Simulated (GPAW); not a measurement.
## Quasiparticle gap of TeWS (2H monolayer) in GPAW

How does a plane-wave GW calculation on TeWS (2H monolayer) run from the first input to the gap?

Main program and level: GPAW 26.7.0; LDA and many-body steps on it, plane waves.

Most raw output is cut from this account.

## Step 1: The structure

The cell holds 3 atoms: 1 W, 1 S and 1 Te. Cell: a = 3.367 Å, b = 3.367 Å, c = 14.400 Å, α = 90.0°, β = 90.0°, γ = 120.0°. Vacuum lies along c.

The start is a generated structure, not a measured one. Spin-orbit coupling is left out unless a step names it.

## Step 2: Relaxation

This step: GPAW 26.7.0; DFT, LDA, plane waves, PAW.

Gaps follow bond lengths, so the structure is brought to rest first.

File run.py:

```python
import json
import numpy as np
from gpaw.mpi import world
from ase import Atoms
from ase.constraints import FixSymmetry
from ase.filters import FrechetCellFilter
from ase.optimize import BFGS
from gpaw import GPAW, PW, FermiDirac

atoms = Atoms(['W', 'S', 'Te'],
    cell=[[3.3675000000, 0.0000000000, 0.0000000000],
      [-1.6837500000, 2.9163405472, 0.0000000000],
      [0.0000000000, 0.0000000000, 14.4000000000]],
    scaled_positions=[[0.3333333333, 0.6666666667, 0.5000000000],
      [0.6666666667, 0.3333333333, 0.6173611110],
      [0.6666666667, 0.3333333333, 0.3826388890]],
    pbc=(True, True, False))
atoms.set_constraint(FixSymmetry(atoms))
atoms.calc = GPAW(mode=PW(550),
    xc='LDA',
    kpts={'size': (9, 9, 1), 'gamma': True},
    occupations=FermiDirac(0.02),
    convergence={'density': 1e-5},
    txt='relax.txt')
steps = []
opt = BFGS(FrechetCellFilter(atoms, mask=[1, 1, 0, 0, 0, 1]), logfile='bfgs.log')
opt.attach(lambda: steps.append([atoms.get_potential_energy(), atoms.cell[:], atoms.positions.copy(), atoms.get_forces()]))
converged = opt.run(fmax=0.03, steps=50)
res = {'converged': bool(converged), 'steps': steps, 'cell': atoms.cell[:], 'frac': atoms.get_scaled_positions()}

if world.rank == 0:
    with open('result.json', 'w') as f:
        json.dump(res, f, default=lambda x: x.tolist())
```

Launch:

```bash
$ mpirun -n 12 gpaw python run.py
```

Elapsed: 18 s, on 12 MPI ranks of Arm Neoverse V2, shared host; peak memory 2.8 GiB.

Step by step:

```tsv
step	energy less that of the first step (eV)	largest force (eV/Å)
1	0.0000	5.4295
2	-0.4646	2.3878
3	-0.6145	0.3082
4	-0.6224	0.2124
5	-0.6329	0.1882
6	-0.6337	0.1638
7	-0.6361	0.0039
```

The atoms that moved most (Å):

```tsv
atom	dx	dy	dz	length
W1	0.000	0.000	0.140	0.140
S2	0.000	0.000	-0.080	0.080
Te3	0.000	0.000	-0.061	0.061
```

Final coordinates:

```cif
data_structure
_symmetry_space_group_name_H-M 'P 1'
_symmetry_Int_Tables_number 1
_cell_length_a 3.2882
_cell_length_b 3.2882
_cell_length_c 14.4000
_cell_angle_alpha 90.000
_cell_angle_beta 90.000
_cell_angle_gamma 120.000
_cell_volume 134.84
loop_
_atom_site_label
_atom_site_type_symbol
_atom_site_fract_x
_atom_site_fract_y
_atom_site_fract_z
_atom_site_occupancy
W1 W 0.33333 0.66667 0.50975 1
S2 S 0.66667 0.33333 0.61183 1
Te3 Te 0.66667 0.33333 0.37841 1
```

## Step 3: Ground state

The ground-state density comes first.

File run.py:

```python
import json
import numpy as np
from gpaw.mpi import world
from ase import Atoms
from gpaw import GPAW, PW, FermiDirac

atoms = Atoms(['W', 'S', 'Te'],
    cell=[[3.2882166463, 0.0000000000, 0.0000000000],
      [-1.6441083231, 2.8476791488, 0.0000000000],
      [0.0000000000, 0.0000000000, 14.4000000000]],
    scaled_positions=[[0.3333333333, 0.6666666667, 0.5097547773],
      [0.6666666667, 0.3333333333, 0.6118336310],
      [0.6666666667, 0.3333333333, 0.3784107823]],
    pbc=(True, True, False))
calc = GPAW(mode=PW(450),
    xc='LDA',
    kpts={'size': (12, 12, 1), 'gamma': True},
    occupations=FermiDirac(0.001),
    nbands=-7,
    convergence={'density': 1e-6, 'bands': -3},
    maxiter=100,
    txt='gs.txt')
atoms.calc = calc
res = {'energy': atoms.get_potential_energy()}
kpts = calc.get_ibz_k_points()
res['kpts'] = kpts
res['eigenvalues'] = [calc.get_eigenvalues(kpt=k) for k in range(len(kpts))]
res['n_electrons'] = calc.get_number_of_electrons()
calc.write('gs.gpw')

if world.rank == 0:
    with open('result.json', 'w') as f:
        json.dump(res, f, default=lambda x: x.tolist())
```

Launch:

```bash
$ mpirun -n 12 gpaw python run.py
```

Wall time 5.3 s (12 MPI ranks); peak memory 1.9 GiB.

This step gave:

| Item | Value |
| --- | --- |
| total energy | -22.59 eV |
| gap | 1.451 eV |
| k of the valence top | 0, 0, 0 |
| k of the conduction bottom | 0.3333, -0.1667, 0 |
| least direct gap | 1.731 eV |

The gap is indirect, with the least direct gap 0.28 eV higher.

## Step 4: Bands along the symmetry lines

Levels along a band path, at the cheap level, show where the edges lie and whether the meshes to come will hold them.

File run.py:

```python
import json
import numpy as np
from gpaw.mpi import world
from gpaw import GPAW

path = [[0.000000, 0.000000, 0.000000],
    [0.062500, 0.000000, 0.000000],
    [0.125000, 0.000000, 0.000000],
    [0.187500, 0.000000, 0.000000],
    [0.250000, 0.000000, 0.000000],
    [0.312500, 0.000000, 0.000000],
    [0.375000, 0.000000, 0.000000],
    [0.437500, 0.000000, 0.000000],
    [0.500000, 0.000000, 0.000000],
    [0.479167, 0.041667, 0.000000],
    [0.458333, 0.083333, 0.000000],
    [0.437500, 0.125000, 0.000000],
    [0.416667, 0.166667, 0.000000],
    [0.395833, 0.208333, 0.000000],
    [0.375000, 0.250000, 0.000000],
    [0.354167, 0.291667, 0.000000],
    [0.333333, 0.333333, 0.000000],
    [0.291667, 0.291667, 0.000000],
    [0.250000, 0.250000, 0.000000],
    [0.208333, 0.208333, 0.000000],
    [0.166667, 0.166667, 0.000000],
    [0.125000, 0.125000, 0.000000],
    [0.083333, 0.083333, 0.000000],
    [0.041667, 0.041667, 0.000000],
    [0.000000, 0.000000, 0.000000]]
calc = GPAW('gs.gpw').fixed_density(kpts=path,
    symmetry='off',
    nbands=23,
    convergence={'bands': 19},
    txt='bands.txt')
res = {}
kpts = calc.get_ibz_k_points()
res['kpts'] = kpts
res['eigenvalues'] = [calc.get_eigenvalues(kpt=k) for k in range(len(kpts))]
res['n_electrons'] = calc.get_number_of_electrons()

if world.rank == 0:
    with open('result.json', 'w') as f:
        json.dump(res, f, default=lambda x: x.tolist())
```

Launch:

```bash
$ mpirun -n 12 gpaw python run.py
```

It took 5 s on 12 MPI ranks; peak memory 1.9 GiB.

Numbers from this step:

```
gap                        : 1.451 eV
k of the valence top       : 0, 0, 0
k of the conduction bottom : 0.1667, 0.1667, 0
least direct gap           : 1.731 eV
```

The gap is 1.451 eV, as in the run before at this level.

The electronic bands at the labelled points (eV, zero at the top of the highest filled band):

```tsv
point	band 10	band 11	band 12	band 13	band 14	band 15	band 16	band 17
Γ	-2.77	-0.85	-0.85	0.00	2.93	2.93	4.04	4.06
halfway	-2.81	-1.93	-1.08	-0.72	1.69	2.59	3.12	4.17
M	-3.23	-2.15	-0.91	-0.58	2.25	2.41	3.42	4.49
halfway	-3.47	-2.64	-2.08	-0.36	1.95	2.78	3.40	3.85
K	-3.62	-3.49	-2.14	-0.25	1.48	2.55	3.61	4.89
halfway	-3.30	-1.93	-1.64	-0.44	1.45	2.37	2.90	4.22
Γ	-2.77	-0.85	-0.85	0.00	2.93	2.93	4.04	4.06
```

## Step 5: Empty states on the mesh, 12×12×1 mesh, 229 bands

The sums over transitions need many empty states on a uniform mesh; this step solves for them.

File run.py:

```python
import json
import numpy as np
from gpaw.mpi import world
from gpaw import GPAW

calc = GPAW('gs.gpw').fixed_density(kpts={'size': (12, 12, 1), 'gamma': True},
    parallel={'domain': 1, 'band': 1},
    txt='nscf.txt')
calc.diagonalize_full_hamiltonian(nbands=229)
calc.write('full.gpw', mode='all')
res = {}
kpts = calc.get_ibz_k_points()
res['kpts'] = kpts
res['eigenvalues'] = [calc.get_eigenvalues(kpt=k) for k in range(len(kpts))]
res['n_electrons'] = calc.get_number_of_electrons()

if world.rank == 0:
    with open('result.json', 'w') as f:
        json.dump(res, f, default=lambda x: x.tolist())
```

Launch:

```bash
$ mpirun -n 12 gpaw python run.py
```

Elapsed: 42 s, on 12 MPI ranks; peak memory 8.7 GiB; 8.5 min of CPU time.

Numbers from this step:

```yaml
gap: 1.451 eV
k_of_the_valence_top: 0, 0, 0
k_of_the_conduction_bottom: 0.3333, -0.1667, 0
least_direct_gap: 1.731 eV
k_points_computed: 19
lowest_point_of_the_top_converged_band_above_the_valence_top: 75.0112 eV
```

On this mesh the gap is 1.451 eV.

## Step 6: Screening and self-energy, 12×12×1 mesh, 101 bands, screening to 48 eV

Now the one-shot GW correction: screening in the RPA, then the self-energy of the levels asked for.

This step: G0W0 on LDA, plane waves, PAW.

File run.py:

```python
import json
import numpy as np
from gpaw.mpi import world
from gpaw.response.g0w0 import G0W0

gw = G0W0('full.gpw',
    filename='gw',
    kpts=[0, 6, 9],
    bands=(11, 15),
    ecut=48,
    nbands=101,
    truncation='2D',
    integrate_gamma='sphere',
    q0_correction=True,
    frequencies={'type': 'nonlinear', 'domega0': 0.15, 'omega2': 15.0},
    eta=0.1,
    nblocksmax=True)
gw.calculate()
res = {mode: {k: v for k, v in r.items() if k != 'sigma_eskwn'}
       for mode, r in gw.all_results.items()}

if world.rank == 0:
    with open('result.json', 'w') as f:
        json.dump(res, f, default=lambda x: x.tolist())
```

Launch:

```bash
$ mpirun -n 12 gpaw python run.py
```

Wall time 1.8 min (12 MPI ranks); peak memory 5.6 GiB; 22 min of CPU time.

This step gave:

| Item | Value |
| --- | --- |
| G0W0 gap on the points computed | 2.367 eV |
| least direct G0W0 gap on the computed points | 2.624 eV |
| Z at the valence top | 0.7400 |
| Z at the conduction bottom | 0.7525 |
| starting gap on the mesh | 1.451 eV |
| k of the valence top | 0, 0, 0 |
| k of the conduction bottom | 0.3333, -0.1667, 0 |

The gap on the mesh goes from 1.45 eV to 2.37 eV, a correction of +0.92 eV.

Limits: finite bands, cutoff and mesh; no spin-orbit coupling. v1 is the top filled band, c1 the lowest empty one. The levels before and after the correction (eV, zero at the valence-band top of each column):

```tsv
	conduction bottom	valence top
Kohn-Sham	1.45	0.00
G0W0	2.37	0.00
```

```tsv
	level	energy (eV)
Kohn-Sham	Γ v2	-0.851
Kohn-Sham	Γ v1	0.000
Kohn-Sham	Γ c1-c2	2.931
Kohn-Sham	(0.333 -0.167 0) v2	-1.635
Kohn-Sham	(0.333 -0.167 0) v1	-0.436
Kohn-Sham	(0.333 -0.167 0) c1	1.451
Kohn-Sham	(0.333 -0.167 0) c2	2.375
G0W0	Γ v2	-0.618
G0W0	Γ v1	0.000
G0W0	Γ c1-c2	3.909
G0W0	(0.333 -0.167 0) v2	-1.761
G0W0	(0.333 -0.167 0) v1	-0.367
G0W0	(0.333 -0.167 0) c1	2.367
G0W0	(0.333 -0.167 0) c2	3.397
```

## Step 7: Where the time went

Times are wall times on 12 MPI ranks of Arm Neoverse V2, shared host, good to a factor of about two.

```tsv
step	time	share	memory (GiB)
relaxation	18 s	10 %	2.8
ground state	5.3 s	3 %	1.9
bands along the symmetry lines	5 s	3 %	1.9
empty states on the mesh	42 s	24 %	8.7
screening and self-energy	1.8 min	61 %	5.6
```

## Step 8: Outcome

```
LDA gap              : 1.45 eV, indirect
G0W0 gap on the mesh : 2.37 eV
GW settings          : 12×12×1 mesh, 101 bands, screening to 48 eV, full frequency, Hilbert transform
known limits         : not at the basis limit; no spin-orbit coupling
```

**Reading.** G0W0 moves the gap on the mesh from 1.45 eV to 2.37 eV (+0.92 eV), with Z of 0.74 and 0.75 at the edges. Only 3 of the mesh's irreducible points were corrected, so a valley elsewhere could overtake. The dearest step here is «screening and self-energy». Bands and cutoff are finite, so the gap is not at the basis limit. The miss can reach some tenths of an eV and take either sign; the mesh is an error of its own. These stock PAW sets were not made for GW; the filled d or f shell of Te and W lies in the frozen core, which bears on start and correction. In the G0W0 run levels were corrected at 3 k points alone, so a gap called «on the mesh» is the least over those, and an edge elsewhere would be missed. The many-body steps are scalar-relativistic: spin-orbit coupling is not in them.

[Paths, hosts, dates, memory and timing lines, banners, echoed tables and standing remarks are left out of the program output.]

[Logs are printed without paths, hosts, clocks, repeated set-up lines and the standing remarks that a program may print on its own settings, such as how far it seeks lower states.]

[Runs of the session that timed out or met a known fault of the program may be left out.]

[Hosts, paths, dates, database ids (printed as entryN), source tags and the programs' standing remarks are cut or masked in the printed files.]
